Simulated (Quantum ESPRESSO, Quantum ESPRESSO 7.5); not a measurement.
## Al(100), 5 layers against a metal electrode: a series in the charge of the slab

Aim: how the results for Al(100), 5 layers against a metal electrode change with the charge of the slab.

Main program and level: Quantum ESPRESSO 7.5; plane-wave DFT, PBE, GBRV ultrasoft pseudopotentials.

### 1. Starting point

Symmetry: Fm-3m, No. 225, cubic system. The conventional cell has a = 4.050 Å, b = 4.050 Å, c = 4.050 Å, α = 90.00°, β = 90.00°, γ = 90.00°. Al has 12 Al at 2.86 Å nearest.

Set-up: The slab is relaxed neutral, then held. ESM with bc3: vacuum below and a metal electrode about 6 Å above the top atoms. Cold smearing of 0.02 Ry. Charges are set per cell from the starting area. The slabs take the lattice constants of the bulk relaxed by the same program.

Members 2, 3, 4.5, 6, 7 and 8 took the same steps and show in the table alone.

### 2. Variable-cell relaxation of the reference

The bulk crystal is relaxed in cell and atoms; the members are built on its lattice constants.

Contents of ref.vc.in:

```
&control
  prefix = 'ref.vc'
  outdir = './out'
  pseudo_dir = './pseudo'
  nstep = 40
  forc_conv_thr = 0.0003
  calculation = 'vc-relax'
/
&system
  ibrav = 0
  nat = 1
  ntyp = 1
  ecutwfc = 50
  ecutrho = 250
  occupations = 'smearing'
  smearing = 'mv'
  degauss = 0.02
/
&electrons
  conv_thr = 1e-09
  mixing_beta = 0.4
  electron_maxstep = 120
/
&ions
/
&cell
  press_conv_thr = 0.3
/
ATOMIC_SPECIES
  Al  26.9815  al_pbe_v1.uspp.F.UPF
CELL_PARAMETERS angstrom
  0.00000000000000 2.02500000000000 2.02500000000000
  2.02500000000000 0.00000000000000 2.02500000000000
  2.02500000000000 2.02500000000000 0.00000000000000
ATOMIC_POSITIONS crystal
  Al  0.000000000000 0.000000000000 0.000000000000
K_POINTS automatic
  17 17 17 0 0 0
```

Launch:

```bash
$ OMP_NUM_THREADS=1 mpirun -n 2 pw.x -nk 2 -in ref.vc.in > ref.vc.out
```

The program printed:

```text
Program PWSCF v.7.5 starts
[citation notice left out]

     Parallel version (MPI & OpenMP), running on       2 processor cores
     Number of MPI processes:                 2
     Threads/MPI process:                     1

     MPI processes distributed on     1 nodes
[...]
Current dimensions of program PWSCF are:
     Max number of different atomic species (ntypx) = 10
     Max number of k-points (npk) =  40000
     Max angular momentum in pseudopotentials (lmaxx) =  4
     Message from routine setup:
     using ibrav=0 with symmetry is DISCOURAGED, use correct ibrav instead

     K-points division:     npool     =       2
     Subspace diagonalization in iterative solution of the eigenvalue problem:
     a serial algorithm will be used

     G-vector sticks info
     --------------------
     sticks:   dense  smooth     PW     G-vecs:    dense   smooth      PW
     Sum         499     409    127                 7391     5329     965

     Using Slab Decomposition

     bravais-lattice index     =            0
     lattice parameter (alat)  =       5.4118  a.u.
     unit-cell volume          =     112.0732 (a.u.)^3
     number of atoms/cell      =            1
     number of atomic types    =            1
     number of electrons       =         3.00
     number of Kohn-Sham states=            6
     kinetic-energy cutoff     =      50.0000  Ry
     charge density cutoff     =     250.0000  Ry
     scf convergence threshold =      1.0E-09
     mixing beta               =       0.4000
     number of iterations used =            8  plain     mixing
     energy convergence thresh.=      1.0E-04
     force convergence thresh. =      3.0E-04
     press convergence thresh. =      3.0E-01
     Exchange-correlation= SLA  PW   PBE  PBE
                           (   1   4   3   4   0   0   0)
     nstep                     =           40

     celldm(1)=   5.411765  celldm(2)=   0.000000  celldm(3)=   0.000000
     celldm(4)=   0.000000  celldm(5)=   0.000000  celldm(6)=   0.000000

     crystal axes: (cart. coord. in units of alat)
               a(1) = (   0.000000   0.707107   0.707107 )
               a(2) = (   0.707107   0.000000   0.707107 )
               a(3) = (   0.707107   0.707107   0.000000 )

     reciprocal axes: (cart. coord. in units 2 pi/alat)
               b(1) = ( -0.707107  0.707107  0.707107 )
               b(2) = (  0.707107 -0.707107  0.707107 )
               b(3) = (  0.707107  0.707107 -0.707107 )

     PseudoPot. # 1 for Al read from file:
     ./pseudo/al_pbe_v1.uspp.F.UPF
     Pseudo is Ultrasoft + core correction, Zval =  3.0
     Generated by new atomic code, or converted to UPF format
     Using radial grid of  893 points,  3 beta functions with:
                l(1) =   0
                l(2) =   1
                l(3) =   2
     Q(r) pseudized with  8 coefficients,  rinner =    0.900   0.900   0.900
                                                       0.900   0.900

     atomic species   valence    mass     pseudopotential
     Al                3.00    26.98150     Al( 1.00)

     48 Sym. Ops., with inversion, found

   Cartesian axes

     site n.     atom                  positions (alat units)
         1        Al     tau(   1) = (   0.0000000   0.0000000   0.0000000  )

     number of k points=   165  Marzari-Vanderbilt smearing, width (Ry)=  0.0200

     Number of k-points >= 100: set verbosity='high' to print them.

     Dense  grid:     7391 G-vectors     FFT dimensions: (  27,  27,  27)

     Smooth grid:     5329 G-vectors     FFT dimensions: (  25,  25,  25)

     Estimated max dynamical RAM per process >      14.63 MB

     Estimated total dynamical RAM >      27.45 MB

     Initial potential from superposition of free atoms

     starting charge       2.9975, renormalised to       3.0000
     Starting wfcs are    4 randomized atomic wfcs +    2 random wfcs

     total cpu time spent up to now is        0.7 secs

     per-process dynamical memory:    13.8 Mb

     Self-consistent Calculation

     iteration #  1     ecut=    50.00 Ry     beta= 0.40
     Davidson diagonalization with overlap
     ethr =  1.00E-02,  avg # of iterations =  5.6

     Threshold (ethr) on eigenvalues was too large:
     Diagonalizing with lowered threshold

     Davidson diagonalization with overlap
     ethr =  2.07E-04,  avg # of iterations =  2.2

     total cpu time spent up to now is        2.5 secs

     total energy              =      -6.70845998 Ry
     estimated scf accuracy    <       0.00619840 Ry

     iteration #  2     ecut=    50.00 Ry     beta= 0.40
[...]
total energy              =      -6.70782067 Ry
     estimated scf accuracy    <       0.00200159 Ry

     iteration #  3     ecut=    50.00 Ry     beta= 0.40
[...]
total energy              =      -6.70789330 Ry
     estimated scf accuracy    <       0.00000515 Ry

     iteration #  4     ecut=    50.00 Ry     beta= 0.40
[...]
c_bands:  1 eigenvalues not converged
[...]
total energy              =      -6.70789416 Ry
     estimated scf accuracy    <       0.00000007 Ry

     iteration #  5     ecut=    50.00 Ry     beta= 0.40
[...]
total energy              =      -6.70789416 Ry
     estimated scf accuracy    <          3.1E-09 Ry

     iteration #  6     ecut=    50.00 Ry     beta= 0.40
[...]
End of self-consistent calculation

     Number of k-points >= 100: set verbosity='high' to print the bands.

     the Fermi energy is     7.8265 ev

!    total energy              =      -6.70789416 Ry
     estimated scf accuracy    <          7.6E-11 Ry
     smearing contrib. (-TS)   =       0.00012297 Ry
     internal energy E=F+TS    =      -6.70801713 Ry

     The total energy is F=E-TS. E is the sum of the following terms:
     one-electron contribution =       2.96505473 Ry
     hartree contribution      =       0.00835307 Ry
     xc contribution           =      -4.28985932 Ry
     ewald contribution        =      -5.39156561 Ry

     convergence has been achieved in   6 iterations

     Forces acting on atoms (cartesian axes, Ry/au):

     atom    1 type  1   force =     0.00000000    0.00000000    0.00000000

     Total force =     0.000000     Total SCF correction =     0.000000

     Computing stress (Cartesian axis) and pressure

[...]
smearing contrib. (-TS)   =       0.00011864 Ry
     internal energy E=F+TS    =      -6.70803110 Ry

     The total energy is F=E-TS. E is the sum of the following terms:
     one-electron contribution =       2.98314001 Ry
     hartree contribution      =       0.00840632 Ry
     xc contribution           =      -4.29406407 Ry
     ewald contribution        =      -5.40551337 Ry

     convergence has been achieved in   4 iterations

     Forces acting on atoms (cartesian axes, Ry/au):

     atom    1 type  1   force =     0.00000000    0.00000000    0.00000000

     Total force =     0.000000     Total SCF correction =     0.000000

     Computing stress (Cartesian axis) and pressure

          total   stress  (Ry/bohr**3)                   (kbar)     P=       -0.10
  -0.00000070   0.00000000  -0.00000000           -0.10        0.00       -0.00
   0.00000000  -0.00000070   0.00000000            0.00       -0.10        0.00
   0.00000000   0.00000000  -0.00000070            0.00        0.00       -0.10

     Energy error            =      6.8E-06 Ry
     Gradient error          =      0.0E+00 Ry/Bohr
     Cell gradient error     =      1.0E-01 kbar

     bfgs converged in   3 scf cycles and   2 bfgs steps
     (criteria: energy <  1.0E-04 Ry, force <  3.0E-04 Ry/Bohr, cell <  3.0E-01 kbar)

     End of BFGS Geometry Optimization

     Final enthalpy           =      -6.7079124679 Ry

     File ./out/ref.vc.bfgs deleted, as requested
Begin final coordinates
     new unit-cell volume =    111.20787 a.u.^3 (    16.47931 Ang^3 )
     density =      2.71879 g/cm^3

CELL_PARAMETERS (angstrom)
   0.000000000   2.019774927   2.019774927
   2.019774927  -0.000000000   2.019774927
   2.019774927   2.019774927   0.000000000

ATOMIC_POSITIONS (crystal)
Al               0.0000000000        0.0000000000        0.0000000000
End final coordinates

[...]
Final scf calculation at the relaxed structure.
     The G-vectors are recalculated for the final unit cell
     Results may differ from those at the preceding step.

     G-vector sticks info
     --------------------
     sticks:   dense  smooth     PW     G-vecs:    dense   smooth      PW
     Sum         499     397    127                 7391     5209     965

     Using Slab Decomposition

     bravais-lattice index     =            0
     lattice parameter (alat)  =       5.4118  a.u.
     unit-cell volume          =     111.2079 (a.u.)^3
     number of atoms/cell      =            1
     number of atomic types    =            1
     number of electrons       =         3.00
     number of Kohn-Sham states=            6
     kinetic-energy cutoff     =      50.0000  Ry
     charge density cutoff     =     250.0000  Ry
     scf convergence threshold =      1.0E-11
     mixing beta               =       0.4000
     number of iterations used =            8  plain     mixing
     press convergence thresh. =      3.0E-01
     Exchange-correlation= SLA  PW   PBE  PBE
                           (   1   4   3   4   0   0   0)

     celldm(1)=   5.411765  celldm(2)=   0.000000  celldm(3)=   0.000000
     celldm(4)=   0.000000  celldm(5)=   0.000000  celldm(6)=   0.000000

     crystal axes: (cart. coord. in units of alat)
               a(1) = (   0.000000   0.705282   0.705282 )
               a(2) = (   0.705282  -0.000000   0.705282 )
               a(3) = (   0.705282   0.705282   0.000000 )

     reciprocal axes: (cart. coord. in units 2 pi/alat)
               b(1) = ( -0.708936  0.708936  0.708936 )
               b(2) = (  0.708936 -0.708936  0.708936 )
               b(3) = (  0.708936  0.708936 -0.708936 )

     PseudoPot. # 1 for Al read from file:
     ./pseudo/al_pbe_v1.uspp.F.UPF
     Pseudo is Ultrasoft + core correction, Zval =  3.0
     Generated by new atomic code, or converted to UPF format
     Using radial grid of  893 points,  3 beta functions with:
                l(1) =   0
                l(2) =   1
                l(3) =   2
     Q(r) pseudized with  8 coefficients,  rinner =    0.900   0.900   0.900
                                                       0.900   0.900

     atomic species   valence    mass     pseudopotential
     Al                3.00    26.98150     Al( 1.00)

     48 Sym. Ops., with inversion, found

   Cartesian axes

     site n.     atom                  positions (alat units)
         1        Al     tau(   1) = (   0.0000000   0.0000000   0.0000000  )

     number of k points=   165  Marzari-Vanderbilt smearing, width (Ry)=  0.0200

     Number of k-points >= 100: set verbosity='high' to print them.

     Dense  grid:     7391 G-vectors     FFT dimensions: (  27,  27,  27)

     Smooth grid:     5209 G-vectors     FFT dimensions: (  25,  25,  25)

     Estimated max dynamical RAM per process >      14.64 MB

     Estimated total dynamical RAM >      27.48 MB

     Initial potential from superposition of free atoms

     starting charge       2.9975, renormalised to       3.0000
     Starting wfcs are    4 randomized atomic wfcs +    2 random wfcs

     total cpu time spent up to now is       12.3 secs

     per-process dynamical memory:    18.2 Mb

     Self-consistent Calculation

     iteration #  1     ecut=    50.00 Ry     beta= 0.40
     Davidson diagonalization with overlap
     c_bands:  1 eigenvalues not converged
     c_bands:  1 eigenvalues not converged
     c_bands:  2 eigenvalues not converged
     c_bands:  1 eigenvalues not converged
     c_bands:  1 eigenvalues not converged
     c_bands:  1 eigenvalues not converged
     c_bands:  1 eigenvalues not converged
     c_bands:  2 eigenvalues not converged
     c_bands:  1 eigenvalues not converged
     c_bands:  1 eigenvalues not converged
     c_bands:  1 eigenvalues not converged
     c_bands:  1 eigenvalues not converged
     c_bands:  1 eigenvalues not converged
     c_bands:  1 eigenvalues not converged
     c_bands:  1 eigenvalues not converged
     c_bands:  1 eigenvalues not converged
     c_bands:  1 eigenvalues not converged
     ethr =  1.00E-06,  avg # of iterations = 14.1

     total cpu time spent up to now is       14.9 secs

     total energy              =      -6.70848631 Ry
     estimated scf accuracy    <       0.00618210 Ry

[...]
iteration #  7     ecut=    50.00 Ry     beta= 0.40
[...]
End of self-consistent calculation

     Number of k-points >= 100: set verbosity='high' to print the bands.

     the Fermi energy is     7.9081 ev

!    total energy              =      -6.70791235 Ry
     estimated scf accuracy    <          5.6E-14 Ry
     smearing contrib. (-TS)   =       0.00011864 Ry
     internal energy E=F+TS    =      -6.70803098 Ry

     The total energy is F=E-TS. E is the sum of the following terms:
     one-electron contribution =       2.98314010 Ry
     hartree contribution      =       0.00840633 Ry
     xc contribution           =      -4.29406405 Ry
     ewald contribution        =      -5.40551337 Ry

     convergence has been achieved in   7 iterations

     Forces acting on atoms (cartesian axes, Ry/au):

     atom    1 type  1   force =     0.00000000    0.00000000    0.00000000

     Total force =     0.000000     Total SCF correction =     0.000000

     Computing stress (Cartesian axis) and pressure

          total   stress  (Ry/bohr**3)                   (kbar)     P=       -0.10
  -0.00000070   0.00000000  -0.00000000           -0.10        0.00       -0.00
   0.00000000  -0.00000070   0.00000000            0.00       -0.10        0.00
  -0.00000000   0.00000000  -0.00000070           -0.00        0.00       -0.10

[...]
=------------------------------------------------------------------------------=
   JOB DONE.
=------------------------------------------------------------------------------=
```

It took 19 s on 2 MPI ranks of Arm Neoverse N1, shared host; peak memory 0.11 GiB; 38 s of CPU time.

Relaxation path:

| step | energy less that of the first step (eV) | largest force (eV/Å) | volume (Å³) |
| --- | --- | --- | --- |
| 1 | 0.0000 | 0.0000 | 16.61 |
| 2 | -0.0002 | 0.0000 | 16.56 |
| 3 | -0.0002 | 0.0000 | 16.48 |
| 4 | -0.0002 | 0.0000 | 16.48 |

| conventional cell, symmetrised | before | after | change |
| --- | --- | --- | --- |
| a (Å) | 4.050 | 4.040 | -0.3 % |
| b (Å) | 4.050 | 4.040 | -0.3 % |
| c (Å) | 4.050 | 4.040 | -0.3 % |
| volume (Å³/atom) | 16.61 | 16.48 | -0.8 % |

The relaxed structure:

```
Al
1.0
     0.00000    2.01977    2.01977
     2.01977    0.00000    2.01977
     2.01977    2.01977    0.00000
Al
1
Direct
  0.00000 0.00000 0.00000
```

 The last row is no step: it is a fresh SCF in the final cell with a new plane-wave basis, +0 meV from the row before.

This step gave:

- free energy: -91.2658 eV
- Fermi energy: 7.908 eV

(Continued in part 2 of 4.)

[Logs are printed without paths, hosts, clocks, repeated set-up lines and the standing remarks that a program may print on its own settings, such as how far it seeks lower states.]

[Hosts, paths, dates, database ids (printed as entryN), source tags and the programs' standing remarks are cut or masked in the printed files.]

[Maps of the electrostatic potential energy from the unnamed code leave out the sawtooth potential of an applied field or a dipole correction, so their vacuum need not be flat; planar profiles and work functions include it.]
